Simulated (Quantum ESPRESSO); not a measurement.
# BaZrO3, cubic perovskite: the electronic dielectric constant against pressure

How does ε∞, from linear response (ph.x, fixed occupations, ions clamped), follow the pressure? The symmetry of the cell is held, so distortions that would lower it, which this phase may prefer, aren't tested.

Calculated with Quantum ESPRESSO 7.5, PBEsol, GBRV 1.5 ultrasoft potentials, cutoff 680 eV, Fermi–Dirac smearing 0.02 eV, k-mesh 7×7×7, no spin polarisation, no spin-orbit coupling.

Reference cell, relaxed at zero pressure with PBEsol (Pm-3m): a = 4.1841 Å, b = 4.1841 Å, c = 4.1841 Å, α = 90.00°, β = 90.00°, γ = 90.00°.

```csv
atom,x,y,z
Ba,0.0000,0.0000,0.0000
Zr,0.5000,0.5000,0.5000
O,0.5000,0.5000,0.0000
O,0.5000,0.0000,0.5000
O,0.0000,0.5000,0.5000
```

```
pressure (GPa)  V (Å³/atom)     ε∞  gap (eV)
            −4       15.034  4.939     3.107
             0       14.650  4.938     3.163
            10       13.877  4.947     3.274
            15       13.561  4.955     3.318
            20       13.278  4.965     3.357
            30       12.791  4.987     3.376
```

**Question.** Give the ε∞ and the long-wavelength refractive index at x = 5, a row left out above (x is the first column).

Least squares with ε = e0 + e1 x + e2 x² gives e0 = 4.9392, e1 = 0.00046815 and e2 = 3.807e-05. At x = 5 this is 4.943, so n = √ε = 2.223. The run itself gives 4.941, so the estimate misses by 0.002; the fitted rows themselves lie up to 0.001 off the law.

Along the table the mean ε∞ doesn't follow the smallest gap simply. Semilocal functionals tend to give ε∞ too large, the k-mesh wasn't converged for it (a zone-centred mesh of this size overestimates it where the gap is small), and polar lattice vibrations add to the static constant, which isn't calculated here.

Measured cost of this study's runs, whether or not they are used above (Quantum ESPRESSO's pw.x, PBEsol, BaZrO3, 5 atoms, k-mesh 7×7×7, cutoff 680.3 eV), all on 8 MPI ranks of Arm Neoverse V1, shared host:

| run | runs | wall time |
| --- | --- | --- |
| cell relaxation | 1 | 18 s |
| cell relaxation, bands at fixed density and linear response | 7 | 1.7 to 2 min each |

[Logs are printed without paths, hosts, clocks, repeated set-up lines and the standing remarks that a program may print on its own settings, such as how far it seeks lower states.]
